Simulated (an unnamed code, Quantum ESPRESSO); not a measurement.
# The work function of Rh(100), 5 layers, one monolayer of Se on top sites, level by level, part 2 of 5

How much energy does it take to lift an electron out of Rh(100), 5 layers, one monolayer of Se on top sites, and how far do the settings matter?

Quantum ESPRESSO 7.5; plane-wave DFT, PBE, GBRV ultrasoft pseudopotentials; geometry and cross-check by the unnamed code with PAW datasets.

So far. Step 2 (Relaxation with the unnamed code): The relaxation lowers the energy by 21 meV an atom. Held were the atoms numbered 1, 2 and 3; the forces quoted are those on the free ones.

## Step 3: Ground state

The two faces differ, so the slab has a dipole. tefield with eamp = 0 and dipfield cancel the false field of the periodic images; the ramp (emaxpos, eopreg) must lie in the vacuum. pw.x drops all symmetry for this, which costs k-points.

Level of this step: plane-wave DFT, PBE, GBRV ultrasoft pseudopotentials (Quantum ESPRESSO 7.5).

The input, scf.in:

```
&control
  prefix = 'scf'
  outdir = './out'
  pseudo_dir = './pseudo'
  calculation = 'scf'
  tprnfor = .true.
  tefield = .true.
  dipfield = .true.
/
&system
  ibrav = 0
  nat = 6
  ntyp = 2
  ecutwfc = 40
  ecutrho = 200
  occupations = 'smearing'
  smearing = 'mv'
  degauss = 0.02
  edir = 3
  emaxpos = 0.97
  eopreg = 0.04
  eamp = 0.0
/
&electrons
  conv_thr = 1e-07
  mixing_beta = 0.4
  electron_maxstep = 120
  mixing_mode = 'local-TF'
/
ATOMIC_SPECIES
  Rh  102.9055  rh_pbe_v1.4.uspp.F.UPF
  Se  78.9710  se_pbe_v1.uspp.F.UPF
CELL_PARAMETERS angstrom
  2.68700576850000 0.00000000000000 0.00000000000000
  0.00000000000000 2.68700576850000 0.00000000000000
  0.00000000000000 0.00000000000000 26.60000000000000
ATOMIC_POSITIONS crystal
  Rh  0.000000000000 0.000000000000 0.312030075200
  Rh  0.500000000000 0.500000000000 0.383458646600
  Rh  0.000000000000 0.000000000000 0.454887218000
  Rh  0.500000000000 0.500000000000 0.528138727010
  Rh  0.000000000000 0.000000000000 0.599954248226
  Se  0.000000000000 0.000000000000 0.690437809363
K_POINTS automatic
  10 10 1 0 0 0
```

Started as:

```console
$ OMP_NUM_THREADS=1 mpirun -n 4 pw.x -nk 4 -in scf.in > scf.out
```

What it wrote:

```text
Program PWSCF v.7.5 starts
[citation notice left out]

     Parallel version (MPI & OpenMP), running on       4 processor cores
     Number of MPI processes:                 4
     Threads/MPI process:                     1

     MPI processes distributed on     1 nodes
[...]
Current dimensions of program PWSCF are:
     Max number of different atomic species (ntypx) = 10
     Max number of k-points (npk) =  40000
     Max angular momentum in pseudopotentials (lmaxx) =  4
     Presently no symmetry can be used with electric field

     K-points division:     npool     =       4
     Subspace diagonalization in iterative solution of the eigenvalue problem:
     a serial algorithm will be used

     G-vector sticks info
     --------------------
     sticks:   dense  smooth     PW     G-vecs:    dense   smooth      PW
     Sum         421     333    101                62047    44311    8087

     Using Slab Decomposition

     bravais-lattice index     =            0
     lattice parameter (alat)  =       5.0777  a.u.
     unit-cell volume          =    1296.0311 (a.u.)^3
     number of atoms/cell      =            6
     number of atomic types    =            2
     number of electrons       =        81.00
     number of Kohn-Sham states=           49
     kinetic-energy cutoff     =      40.0000  Ry
     charge density cutoff     =     200.0000  Ry
     scf convergence threshold =      1.0E-07
     mixing beta               =       0.4000
     number of iterations used =            8  local-TF  mixing
     Exchange-correlation= SLA  PW   PBE  PBE
                           (   1   4   3   4   0   0   0)

[...]
PseudoPot. # 1 for Rh read from file:
     ./pseudo/rh_pbe_v1.4.uspp.F.UPF
     Pseudo is Ultrasoft + core correction, Zval = 15.0
     Generated by new atomic code, or converted to UPF format
     Using radial grid of  969 points,  7 beta functions with:
                l(1) =   0
                l(2) =   0
                l(3) =   1
                l(4) =   1
                l(5) =   2
                l(6) =   2
                l(7) =   2
     Q(r) pseudized with  8 coefficients,  rinner =    1.200   1.200   1.200
                                                       1.200   1.200

     PseudoPot. # 2 for Se read from file:
     ./pseudo/se_pbe_v1.uspp.F.UPF
     Pseudo is Ultrasoft + core correction, Zval =  6.0
     Generated by new atomic code, or converted to UPF format
     Using radial grid of  877 points,  6 beta functions with:
                l(1) =   0
                l(2) =   0
                l(3) =   1
                l(4) =   1
                l(5) =   2
                l(6) =   2
     Q(r) pseudized with  8 coefficients,  rinner =    1.300   1.300   1.300
[...]
k(   52) = (  -0.5000000  -0.5000000   0.0000000), wk =   0.0200000

     Dense  grid:    62047 G-vectors     FFT dimensions: (  24,  24, 240)

     Smooth grid:    44311 G-vectors     FFT dimensions: (  24,  24, 216)

     Initial potential from superposition of free atoms

     starting charge      78.4994, renormalised to      81.0000

     negative rho (up, down):  2.877E-01 0.000E+00

     Adding external electric field

     Computed dipole along edir(3) :
        Dipole               -2.2544 Ry au,         -5.7302 Debye
        Dipole field         -0.0219 Ry au,

        Potential amp.        2.1096 Ry
        Total length         48.2560 bohr

     Starting wfcs are   64 randomized atomic wfcs

     Self-consistent Calculation

     iteration #  1     ecut=    40.00 Ry     beta= 0.40
     Davidson diagonalization with overlap
     ethr =  1.00E-02,  avg # of iterations =  9.6

     negative rho (up, down):  5.150E-01 0.000E+00

     Adding external electric field

     Computed dipole along edir(3) :
        Dipole                7.8610 Ry au,         19.9806 Debye
        Dipole field          0.0762 Ry au,

        Potential amp.       -7.3562 Ry
        Total length         48.2560 bohr

     total energy              =    -846.28158257 Ry
     estimated scf accuracy    <    1479.51470212 Ry

     iteration #  2     ecut=    40.00 Ry     beta= 0.40
[...]
negative rho (up, down):  5.606E-01 0.000E+00

[...]
Dipole               -6.7694 Ry au,        -17.2061 Debye
[...]
total energy              =    -755.95015072 Ry
     estimated scf accuracy    <    6177.30216008 Ry

[...]
iteration #119     ecut=    40.00 Ry     beta= 0.40
[...]
negative rho (up, down):  2.965E-01 0.000E+00

[...]
Dipole                0.0624 Ry au,          0.1585 Debye
[...]
total energy              =    -899.51151337 Ry
     estimated scf accuracy    <       0.00000058 Ry

     iteration #120     ecut=    40.00 Ry     beta= 0.40
[...]
negative rho (up, down):  2.965E-01 0.000E+00

[...]
Dipole                0.0625 Ry au,          0.1590 Debye
[...]
total energy              =    -899.51151351 Ry
     estimated scf accuracy    <       0.00000043 Ry

     End of self-consistent calculation

     convergence NOT achieved after 120 iterations: stopping

[...]
=------------------------------------------------------------------------------=
   JOB DONE.
=------------------------------------------------------------------------------=
[key lines of the parts left out:]
Dipole field          0.0006 Ry au,
```

The run ended without convergence. The estimated SCF accuracy went from 1.48e+03 Ry in the first cycle kept to 4.3e-07 Ry at best and 4.3e-07 Ry in the last.

More iterations help only where the error still falls; otherwise the mixing, the start or the set-up has to change.

## Step 4: SCF with pw.x: open boundaries by the effective screening medium

Open boundaries by another road: assume_isolated = 'esm' with bc1, the slab centred on z = 0.

The input, esm.in:

```
&control
  prefix = 'esm'
  outdir = './out'
  pseudo_dir = './pseudo'
  calculation = 'scf'
  tprnfor = .true.
/
&system
  ibrav = 0
  nat = 6
  ntyp = 2
  ecutwfc = 40
  ecutrho = 200
  occupations = 'smearing'
  smearing = 'mv'
  degauss = 0.02
  assume_isolated = 'esm'
  esm_bc = 'bc1'
/
&electrons
  conv_thr = 1e-07
  mixing_beta = 0.4
  electron_maxstep = 120
  mixing_mode = 'local-TF'
/
ATOMIC_SPECIES
  Rh  102.9055  rh_pbe_v1.4.uspp.F.UPF
  Se  78.9710  se_pbe_v1.uspp.F.UPF
CELL_PARAMETERS angstrom
  2.68700576850000 0.00000000000000 0.00000000000000
  0.00000000000000 2.68700576850000 0.00000000000000
  0.00000000000000 0.00000000000000 26.60000000000000
ATOMIC_POSITIONS crystal
  Rh  0.000000000000 0.000000000000 -0.189203867081
  Rh  0.500000000000 0.500000000000 -0.117775295681
  Rh  0.000000000000 0.000000000000 -0.046346724281
  Rh  0.500000000000 0.500000000000 0.026904784729
  Rh  0.000000000000 0.000000000000 0.098720305945
  Se  0.000000000000 0.000000000000 0.189203867081
K_POINTS automatic
  10 10 1 0 0 0
```

Started as:

```console
$ OMP_NUM_THREADS=1 mpirun -n 4 pw.x -nk 4 -in esm.in > esm.out
```

What it wrote:

```text
[banner, memory and clock lines left out]
Program PWSCF v.7.5 starts
[citation notice left out]

[...]
Message from routine setup:
[...]
bravais-lattice index     =            0
     lattice parameter (alat)  =       5.0777  a.u.
     unit-cell volume          =    1296.0311 (a.u.)^3
     number of atoms/cell      =            6
     number of atomic types    =            2
     number of electrons       =        81.00
     number of Kohn-Sham states=           49
     kinetic-energy cutoff     =      40.0000  Ry
     charge density cutoff     =     200.0000  Ry
     scf convergence threshold =      1.0E-07
     mixing beta               =       0.4000
     number of iterations used =            8  local-TF  mixing
     Exchange-correlation= SLA  PW   PBE  PBE
                           (   1   4   3   4   0   0   0)

     Effective Screening Medium Method
     Boundary Conditions: Vacuum-Slab-Vacuum
     total charge in unit cell        =   0.0000
     grid points for fit at edges     =        4

[...]
PseudoPot. # 1 for Rh read from file:
     ./pseudo/rh_pbe_v1.4.uspp.F.UPF
     Pseudo is Ultrasoft + core correction, Zval = 15.0
     Generated by new atomic code, or converted to UPF format
     Using radial grid of  969 points,  7 beta functions with:
                l(1) =   0
                l(2) =   0
                l(3) =   1
                l(4) =   1
                l(5) =   2
                l(6) =   2
                l(7) =   2
     Q(r) pseudized with  8 coefficients,  rinner =    1.200   1.200   1.200
                                                       1.200   1.200

     PseudoPot. # 2 for Se read from file:
     ./pseudo/se_pbe_v1.uspp.F.UPF
     Pseudo is Ultrasoft + core correction, Zval =  6.0
     Generated by new atomic code, or converted to UPF format
     Using radial grid of  877 points,  6 beta functions with:
                l(1) =   0
                l(2) =   0
                l(3) =   1
                l(4) =   1
                l(5) =   2
                l(6) =   2
     Q(r) pseudized with  8 coefficients,  rinner =    1.300   1.300   1.300
                                                       1.300   1.300

     atomic species   valence    mass     pseudopotential
     Rh               15.00   102.90550     Rh( 1.00)
     Se                6.00    78.97100     Se( 1.00)

      8 Sym. Ops. (no inversion) found

[...]
number of k points=    21  Marzari-Vanderbilt smearing, width (Ry)=  0.0200
[...]
Dense  grid:    62047 G-vectors     FFT dimensions: (  24,  24, 240)

     Smooth grid:    44311 G-vectors     FFT dimensions: (  24,  24, 216)

     Initial potential from superposition of free atoms

     starting charge      78.4994, renormalised to      81.0000

     negative rho (up, down):  2.833E-01 0.000E+00
     Starting wfcs are   64 randomized atomic wfcs

     Self-consistent Calculation

     iteration #  1     ecut=    40.00 Ry     beta= 0.40
     Davidson diagonalization with overlap
     c_bands:  2 eigenvalues not converged
     c_bands:  3 eigenvalues not converged
     c_bands:  3 eigenvalues not converged
     c_bands:  4 eigenvalues not converged
     ethr =  1.00E-02,  avg # of iterations = 14.4

     negative rho (up, down):  3.562E-01 0.000E+00

     total energy              =    -887.94961308 Ry
     estimated scf accuracy    <     627.74104644 Ry

     iteration #  2     ecut=    40.00 Ry     beta= 0.40
[...]
negative rho (up, down):  3.429E-01 0.000E+00

[...]
total energy              =    -896.93584298 Ry
     estimated scf accuracy    <      64.37808980 Ry

     iteration #  3     ecut=    40.00 Ry     beta= 0.40
[...]
negative rho (up, down):  3.456E-01 0.000E+00

[...]
total energy              =    -894.56482540 Ry
     estimated scf accuracy    <      49.26364344 Ry

     iteration #  4     ecut=    40.00 Ry     beta= 0.40
[...]
c_bands:  2 eigenvalues not converged
     c_bands:  2 eigenvalues not converged
[...]
negative rho (up, down):  3.164E-01 0.000E+00

[...]
total energy              =    -899.51236404 Ry
     estimated scf accuracy    <      53.75323358 Ry

     iteration #  5     ecut=    40.00 Ry     beta= 0.40
[...]
negative rho (up, down):  3.162E-01 0.000E+00

[...]
total energy              =    -899.90672037 Ry
     estimated scf accuracy    <      11.69483571 Ry

     iteration #  6     ecut=    40.00 Ry     beta= 0.40
[...]
negative rho (up, down):  3.075E-01 0.000E+00

[...]
total energy              =    -897.87644252 Ry
     estimated scf accuracy    <       9.58187953 Ry

[...]
iteration # 50     ecut=    40.00 Ry     beta= 0.40
[...]
negative rho (up, down):  2.918E-01 0.000E+00

[...]
total energy              =    -899.51151450 Ry
     estimated scf accuracy    <       0.00000016 Ry

     iteration # 51     ecut=    40.00 Ry     beta= 0.40
[...]
negative rho (up, down):  2.918E-01 0.000E+00

[...]
total energy              =    -899.51150993 Ry
     estimated scf accuracy    <       0.00000012 Ry

     iteration # 52     ecut=    40.00 Ry     beta= 0.40
[...]
negative rho (up, down):  2.918E-01 0.000E+00

[...]
total energy              =    -899.51150067 Ry
     estimated scf accuracy    <       0.00000012 Ry

     iteration # 53     ecut=    40.00 Ry     beta= 0.40
[...]
negative rho (up, down):  2.918E-01 0.000E+00

[...]
End of self-consistent calculation

          k = 0.0000 0.0000 0.0000 (  5501 PWs)   bands (ev):

   -51.6194 -51.4427 -51.2460 -51.2460 -51.2192 -51.1639 -51.1639 -51.0653
   -51.0653 -51.0369 -50.7749 -50.7749 -50.6173 -50.5932 -50.5932 -20.6939
   -12.1516 -11.2103 -10.6622 -10.3104 -10.2129  -9.8962  -9.7573  -9.5812
    -8.9783  -8.2588  -7.8498  -7.4007  -7.4007  -6.7355  -6.7355  -6.3425
    -6.0670  -5.8003  -5.7353  -5.7353  -5.4351  -5.0900  -4.7042  -4.7042
    -4.6018  -4.4859  -4.2021  -4.0479  -3.9289  -3.9289  -2.5739  -1.6498
    -1.6466

          k = 0.0000 0.1000 0.0000 (  5505 PWs)   bands (ev):

   -51.6072 -51.4503 -51.2856 -51.2563 -51.2384 -51.1598 -51.1555 -51.1115
   -51.0656 -51.0320 -50.8090 -50.7728 -50.6302 -50.6127 -50.5908 -20.5240
   -11.9008 -11.0078 -10.4908 -10.1318 -10.0504  -9.7460  -9.5775  -9.4233
    -8.8344  -8.1748  -7.7296  -7.4783  -7.3390  -7.0525  -6.7701  -6.6150
    -6.1343  -5.9678  -5.8194  -5.7216  -5.5207  -5.1215  -5.0735  -5.0055
    -4.7925  -4.4593  -4.3618  -4.1786  -3.8582  -3.5369  -3.1192  -1.7394
    -1.5194

[...]
the Fermi energy is    -4.6620 ev

!    total energy              =    -899.51151149 Ry
     estimated scf accuracy    <       0.00000005 Ry
     smearing contrib. (-TS)   =      -0.00035870 Ry
     internal energy E=F+TS    =    -899.51115279 Ry

     The total energy is F=E-TS. E is the sum of the following terms:
     one-electron contribution =   21438.67241792 Ry
     hartree contribution      =  -10721.81497589 Ry
     xc contribution           =    -179.33470718 Ry
     ewald contribution        =  -11437.03388764 Ry

     convergence has been achieved in  53 iterations

     negative rho (up, down):  2.918E-01 0.000E+00

     Forces acting on atoms (cartesian axes, Ry/au):

     atom    1 type  1   force =     0.00000000    0.00000000    0.01171043
     atom    2 type  1   force =     0.00000000    0.00000000   -0.02209627
     atom    3 type  1   force =     0.00000000    0.00000000    0.01039334
     atom    4 type  1   force =     0.00000000    0.00000000    0.00139720
     atom    5 type  1   force =     0.00000000    0.00000000   -0.00110814
     atom    6 type  2   force =     0.00000000    0.00000000   -0.00011803

     Total force =     0.027140     Total SCF correction =     0.002801
     SCF correction compared to forces is large: reduce conv_thr to get better values

[...]
```

Numbers from this step:

| Quantity | Value |
| --- | --- |
| free energy | -12238.4776 eV |
| Fermi energy | -4.662 eV |
| vacuum line at the lower end of the cell, over the Fermi level | 5.065 eV |
| vacuum line at the upper end of the cell, over the Fermi level | 4.259 eV |

The potential energy, planar mean oscillates, so the rows of the table below give means over windows of 1.94 Å about each position, cut where the curve ends. Its maxima inside the range that stand out by 2 % of the span (Å: eV): -4.1: -3.03, -2.2: -3.38, -0.2: -2.72, 1.7: -3.14, 3.9: 1.16. Its minima: -5.0: -15.6, -3.1: -16.0, -1.2: -16.0, 0.7: -15.9, 2.7: -15.7, 5.0: -23.1.

Electrostatic potential energy of an electron; zero at the Fermi level. Potential energy, planar mean against z; means over each step:

z (Å), potential energy, planar mean (eV) and a bar from the least value:
```
   -12.33        5.1 ##############################
   -10.39        5.1 ##############################
    -8.45        5.0 ##############################
    -6.51        2.2 #########################
    -4.57       -9.6 ###
    -2.63      -10.0 ###
    -0.69       -9.6 ###
     1.25       -9.8 ###
     3.19       -7.2 ########
     5.13      -11.5 
     7.07        3.8 ############################
     9.01        4.3 #############################
    10.95        4.3 #############################
    12.89        4.3 #############################
```

The vacuum levels are read from the outermost 0.7 Å of the cell on either side.

The run needed 53 iterations to bring the estimated error under 1e-07 Ry; the largest force on any atom, held or free, is 0.57 eV/Å.

[end of part 2 of 5]

[Logs are printed without paths, hosts, clocks, repeated set-up lines and the standing remarks that a program may print on its own settings, such as how far it seeks lower states.]

[Hosts, paths, dates, database ids (printed as entryN), source tags and the programs' standing remarks are cut or masked in the printed files.]

[Maps of the electrostatic potential energy from the unnamed code leave out the sawtooth potential of an applied field or a dipole correction, so their vacuum need not be flat; planar profiles and work functions include it.]
